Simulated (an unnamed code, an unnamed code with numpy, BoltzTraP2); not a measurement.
# Band extrema and thermoelectric coefficients of Cu3TeF (invented, antiperovskite type), part 3 of 4

Aim: where do the bands of Cu3TeF (invented, antiperovskite type) have their extrema, how heavy are electrons and holes, and what Seebeck coefficient follows?

unnamed code; DFT PBEsol, scalar-relativistic, plane waves, PAW.

So far, gap on the ground-state mesh (eV): step 3 (relaxation, smearing width 0.1 eV) 2.02; step 7 (curvature at the band edges) 2.02.

## Step 8: Boltzmann transport at constant relaxation time

Boltzmann transport with one relaxation time: doping only moves the chemical potential, and τ drops out of the Seebeck and Hall coefficients.

This step: DFT PBEsol, scalar-relativistic, plane waves, PAW (unnamed code with numpy post-processing).

This step gave:

| Item | Value |
| --- | --- |
| hole density-of-states mass at 300 K | 13.3 m_e, all valleys |
| electron density-of-states mass at 300 K | 2.6 m_e, all valleys; rough where light |
| gap used | 2.021 eV |

Rigid bands, constant relaxation time; rows that the mesh does not resolve are left out; x, y and z agree. Transport, by row, the first 40 of 48 rows:

```
T (K)  doping (cm^-3, + holes)  mu - E_VBM (eV)  S x (uV/K)  sigma/tau x (1/(Ω m s))  kappa_e/tau x (W/(m K s))  S² sigma/tau x (W/(m K² s))  R_H, B along z (cm³/C)  Lorenz number (1e-8 V²/K²)  conductivity mass (m_e)  minority/majority carriers  mean S with tau ~ 1/DOS (uV/K)
  300                 -1.00e21            2.139      -121.6                  4.48e19                    3.25e14                      6.62e11                -0.00169                        2.42                     0.63                    1.40e-36                           -46.9
  300                 -3.00e20            2.072      -183.9                  1.23e19                    9.21e13                      4.16e11                -0.00995                         2.5                    0.687                    6.30e-35                          -110.6
  300                 -1.00e20            2.028      -264.9                  3.75e18                    2.77e13                      2.63e11                 -0.0359                        2.46                    0.751                    1.00e-33                          -192.5
  300                 -3.00e19            1.991      -364.5                  1.07e18                    7.87e12                      1.42e11                  -0.129                        2.45                    0.791                    1.40e-32                          -291.3
  300                 -1.00e19            1.961      -458.1                  3.50e17                    2.57e12                      7.35e10                  -0.397                        2.45                    0.805                    1.40e-31                          -384.5
  300                 -3.00e18            1.929      -561.5                  1.04e17                    7.67e11                      3.29e10                   -1.33                        2.45                     0.81                    1.60e-30                          -487.7
  300                 -1.00e18            1.901      -656.1                  3.47e16                    2.55e11                      1.49e10                   -4.01                        2.45                    0.812                    1.40e-29                          -582.2
  300                 -1.00e17            1.841      -854.5                  3.47e15                    2.55e10                       2.53e9                   -40.1                        2.45                    0.813                    1.40e-27                          -780.6
  300                  1.00e17            0.243        1027                  7.04e14                     3.45e9                       7.43e8                    56.3                        1.63                        4                    1.40e-27                           970.2
  300                  1.00e18           0.1835       828.5                  7.04e15                    3.45e10                       4.83e9                    5.62                        1.63                        4                    1.40e-29                           771.8
  300                  3.00e18           0.1551       733.9                  2.11e16                    1.03e11                      1.14e10                    1.87                        1.63                        4                    1.60e-30                           677.2
  300                  1.00e19           0.1239       630.2                  7.04e16                    3.44e11                      2.80e10                   0.562                        1.63                        4                    1.40e-31                           573.5
  300                  3.00e19           0.0954       535.7                  2.11e17                    1.03e12                      6.06e10                   0.187                        1.63                     4.01                    1.60e-32                           479.2
  300                  1.00e20           0.0638       432.5                  7.02e17                    3.44e12                      1.31e11                  0.0556                        1.63                     4.01                    1.40e-33                           376.7
  300                  3.00e20           0.0342       339.4                  2.09e18                    1.02e13                      2.41e11                  0.0181                        1.63                     4.04                    1.50e-34                           285.5
  300                  1.00e21          -0.0012       240.5                  6.84e18                    3.35e13                      3.96e11                 0.00496                        1.63                     4.12                    1.10e-35                           193.6
  600                 -1.00e21            2.106      -195.7                  4.38e19                    5.14e14                      1.68e12                -0.00112                        1.95                    0.643                    7.50e-18                          -131.8
  600                 -3.00e20            2.022      -287.2                  1.28e19                    1.59e14                      1.06e12                -0.00543                        2.07                    0.658                    1.30e-16                            -205
  600                 -1.00e20            1.958      -377.6                  4.21e18                    5.33e13                      6.00e11                 -0.0183                        2.11                    0.669                    1.30e-15                          -290.8
  600                 -3.00e19            1.893      -479.8                  1.25e18                    1.60e13                      2.88e11                 -0.0637                        2.13                    0.675                    1.50e-14                          -391.4
  600                 -1.00e19            1.836        -574                  4.17e17                    5.32e12                      1.37e11                  -0.193                        2.13                    0.676                    1.40e-13                          -485.2
  600                 -3.00e18            1.773      -677.6                  1.25e17                    1.60e12                      5.73e10                  -0.647                        2.13                    0.677                    1.60e-12                          -588.6
  600                 -1.00e18            1.716      -772.2                  4.16e16                    5.32e11                      2.48e10                   -1.94                        2.13                    0.677                    1.40e-11                          -683.2
  600                 -1.00e17            1.597      -970.6                  4.16e15                    5.32e10                       3.92e9                   -19.5                        2.13                    0.677                     1.40e-9                          -881.6
  600                  1.00e17           0.5433        1090                  5.94e14                     3.83e9                       7.05e8                    30.5                        1.07                     4.75                     1.40e-9                            1074
  600                  1.00e18           0.4242       891.4                  5.94e15                    3.83e10                       4.72e9                    3.05                        1.07                     4.75                    1.40e-11                           875.5
  600                  3.00e18           0.3674       796.7                  1.78e16                    1.15e11                      1.13e10                    1.02                        1.07                     4.75                    1.60e-12                           780.8
  600                  1.00e19           0.3051         693                  5.94e16                    3.83e11                      2.85e10                   0.305                        1.07                     4.75                    1.40e-13                           677.1
  600                  3.00e19           0.2482       598.3                  1.78e17                    1.15e12                      6.37e10                   0.101                        1.07                     4.75                    1.60e-14                           582.5
  600                  1.00e20           0.1856       494.6                  5.93e17                    3.82e12                      1.45e11                  0.0302                        1.08                     4.75                    1.40e-15                           479.1
  600                  3.00e20           0.1279         400                  1.77e18                    1.15e13                      2.84e11                 0.00983                        1.08                     4.77                    1.50e-16                           385.4
  600                  1.00e21           0.0624       296.4                  5.84e18                    3.80e13                      5.13e11                 0.00272                        1.08                     4.83                    1.30e-17                           284.7
  900                 -1.00e21            2.062      -236.4                  4.33e19                    6.60e14                      2.42e12                -8.68e-4                        1.69                    0.651                    1.80e-11                          -199.8
  900                 -3.00e20            1.953        -336                  1.29e19                    2.00e14                      1.46e12                -0.00361                        1.72                    0.654                    2.50e-10                          -283.1
  900                 -1.00e20            1.863      -429.3                  4.29e18                    6.69e13                      7.91e11                 -0.0116                        1.73                    0.657                     2.40e-9                          -371.5
  900                 -3.00e19            1.768      -532.5                  1.28e18                    2.01e13                      3.64e11                 -0.0397                        1.74                    0.658                     2.70e-8                          -472.9
  900                 -1.00e19            1.682        -627                  4.28e17                    6.70e12                      1.68e11                   -0.12                        1.74                    0.658                     2.40e-7                          -566.9
  900                 -3.00e18            1.588      -730.7                  1.28e17                    2.01e12                      6.86e10                  -0.401                        1.74                    0.658                     2.70e-6                          -670.5
  900                 -1.00e18            1.503      -825.4                  4.28e16                    6.71e11                      2.92e10                    -1.2                        1.74                    0.658                     2.40e-5                          -765.1
  900                 -1.00e17            1.325       -1023                  4.29e15                    7.51e10                       4.49e9                     -12                        1.94                    0.658                      0.0024                          -963.1
```

Mean of the diagonal. Table of Seebeck coefficient by p-type doping:

```
p-type doping (cm^-3)  300 K (μV/K)  600 K (μV/K)  900 K (μV/K)
               1.0e17          1027          1090          1059
               1.0e18           828           891           914
               3.0e18           734           797           820
               1.0e19           630           693           716
               3.0e19           536           598           621
               1.0e20           432           495           518
               3.0e20           339           400           423
               1.0e21           240           296           319
```

The density of states has structure finer than the step of the table below, so its rows give means over 0.1 eV, whole bins alone (the curve runs from -1.5 to 3.52 eV). Peaks (eV: height): -1.42: 74.2, -1.08: 50.2, -0.94: 42.1, -0.40: 24.7.

Table of density of states by energy, zero at the valence-band maximum; means over each step:

```
energy (eV)  density of states (states/eV/cell)
       -1.4                                45.8
       -1.3                                25.8
       -1.2                                20.3
       -1.1                                41.0
       -1.0                                21.8
       -0.9                                12.9
       -0.8                                3.43
       -0.7                                4.17
       -0.6                                4.12
       -0.5                                4.33
       -0.4                                19.5
       -0.3                                14.9
       -0.2                                9.69
       -0.1                                13.4
        0.0                                2.65
        0.1                                   0
        0.2                                   0
        0.3                                   0
        0.4                                   0
        0.5                                   0
        0.6                                   0
        0.7                                   0
        0.8                                   0
        0.9                                   0
        1.0                                   0
        1.1                                   0
        1.2                                   0
        1.3                                   0
        1.4                                   0
        1.5                                   0
        1.6                                   0
        1.7                                   0
        1.8                                   0
        1.9                                   0
        2.0                               0.107
        2.1                               0.943
        2.2                                3.27
        2.3                                3.76
        2.4                                2.89
        2.5                                2.56
        2.6                                2.21
        2.7                                2.07
        2.8                                2.02
        2.9                                1.94
        3.0                                2.24
        3.1                                2.09
        3.2                                2.02
        3.3                                2.23
        3.4                                2.36
```

Settings: bands on 10×10×10 points, 416 star functions (5 a point), sums on 70×70×70; no shift of the gap.

Measured cost of this study's runs, whether or not they are used above (unnamed code, PBEsol, Cu3TeF, 5 atoms, cutoff 420 eV), all on 4 threads of Intel Xeon Platinum 8488C (Sapphire Rapids), shared host:

| run | k-mesh | dense mesh | runs | wall time |
| --- | --- | --- | --- | --- |
| SCF | 4×4×4 | – | 1 | 1.4 s |
| cell relaxation | 6×6×6 | – | 3 | 2.6 to 26 s each |
| SCF, dense-mesh levels and bands, from a saved state | 6×6×6 | 10×10×10 | 1 | 4.1 s |
| SCF and states at listed k-points, from a saved state | 6×6×6 | – | 1 | 6.7 s |

(Part 3 of 4 ends here.)

[Launcher and loader lines and one remark on files are left out of these logs.]

[Logs are printed without paths, hosts, clocks, repeated set-up lines and the standing remarks that a program may print on its own settings, such as how far it seeks lower states.]

[Hosts, paths, dates, database ids (printed as entryN), source tags and the programs' standing remarks are cut or masked in the printed files.]
